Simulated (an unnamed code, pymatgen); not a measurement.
## An unknown phase: cell and symmetry from its lines

The list is the powder pattern of one crystalline phase, taken with Mo Kα (mean) X-rays, λ = 0.71073 Å. It contains Ag, Br and Li.

The pattern is calculated, not measured: kinematic powder X-ray diffraction, neutral independent atoms without anomalous dispersion, Lorentz-polarisation factor of an unpolarised beam without monochromator (pymatgen; isotropic B of 0.79 Å² (Ag), 0.77 Å² (Br) and 1.58 Å² (Li)). Listed are lines of intensity 1 or more between 2° and 18°.

```tsv
2θ (°)	d (Å)	I
7.677	5.3085	100.0
7.683	5.3043	49.9
11.053	3.6900	1.4
12.843	3.1773	6.7
13.458	3.0328	6.4
13.484	3.0270	12.7
15.388	2.6543	60.9
15.401	2.6522	30.4
16.959	2.4099	14.6
16.983	2.4067	14.5
16.991	2.4055	14.5
17.455	2.3420	12.6
17.463	2.3409	12.6
17.472	2.3397	12.6
```

Q: What are the crystal system, the lattice parameters and the possible space groups?

The lines index on monoclinic axes, where 1/d² = h²a*² + k²b*² + l²c*² + 2hl a*c* cos β*. Least squares over the listed lines gives a*² = 0.017086, b*² = 0.018399, c*² = 0.035543 and 2a*c* cos β* = 0.002416 Å⁻².

| 2θ (°) | 1/d² obs | hkl | 1/d² calc |
| --- | --- | --- | --- |
| 7.677 | 0.03549 | 110 | 0.03548 |
| 7.683 | 0.03554 | 001 | 0.03554 |
| 11.053 | 0.07344 | 111 | 0.07344 |
| 12.843 | 0.09905 | 2 0 -1 | 0.09906 |
| 13.458 | 0.10872 | 201 | 0.10872 |
| 13.484 | 0.10914 | 021 | 0.10914 |
| 15.388 | 0.14194 | 220 | 0.14194 |
| 15.401 | 0.14218 | 002 | 0.14217 |
| 16.959 | 0.17218 | 310 | 0.17218 |
| 16.983 | 0.17266 | 2 2 -1 | 0.17265 |
| 16.991 | 0.17282 | 1 1 -2 | 0.17282 |
| 17.455 | 0.18232 | 221 | 0.18231 |
| 17.463 | 0.18248 | 112 | 0.18249 |
| 17.472 | 0.18267 | 130 | 0.18267 |

Cell: a = 7.6595 Å, b = 7.3724 Å, c = 5.3106 Å, β = 92.81°; volume 299.5 Å³. Other choices of a and c in the same plane describe the same lattice.

All indices obey h+k=2n, so the lattice is C-centred (C). The space group sets no further condition on zones or rows. Absences alone leave C2, Cm and C2/m; intensities must choose among them.

The lines alone don't give the cell's content. In the model, 2 formula units of LiAgBr3 fill the cell, 30.0 Å³ a site, density 3.93 g/cm³.

Structure used (LiAgBr3, Cm (no. 8)):

```csv
site,atom,x,y,z
2a,Ag,0.4686,0,0.5236
4b,Br,0.7129,0.7459,0.5328
2a,Br,0.4598,0,0.0253
2a,Li,0.1462,0,0.8486
```

The structure is made up (other elements in a known structure type) and was relaxed with DFT (PBEsol) in that symmetry; it need not be stable.

Run times and hardware (LiAgBr3), all on 4 threads of Intel Xeon Platinum 8488C (Sapphire Rapids), shared host:

| program | run | level | atoms | k-mesh | cutoff | wall time |
| --- | --- | --- | --- | --- | --- | --- |
| pymatgen | X-ray powder pattern | – | – | – | – | 1.7 s |
| unnamed code | cell relaxation | PBEsol | 5 | 5×5×5 | 420 eV | 26 s |

[Logs are printed without paths, hosts, clocks, repeated set-up lines and the standing remarks that a program may print on its own settings, such as how far it seeks lower states.]

[A formula made up here can match a known compound.]
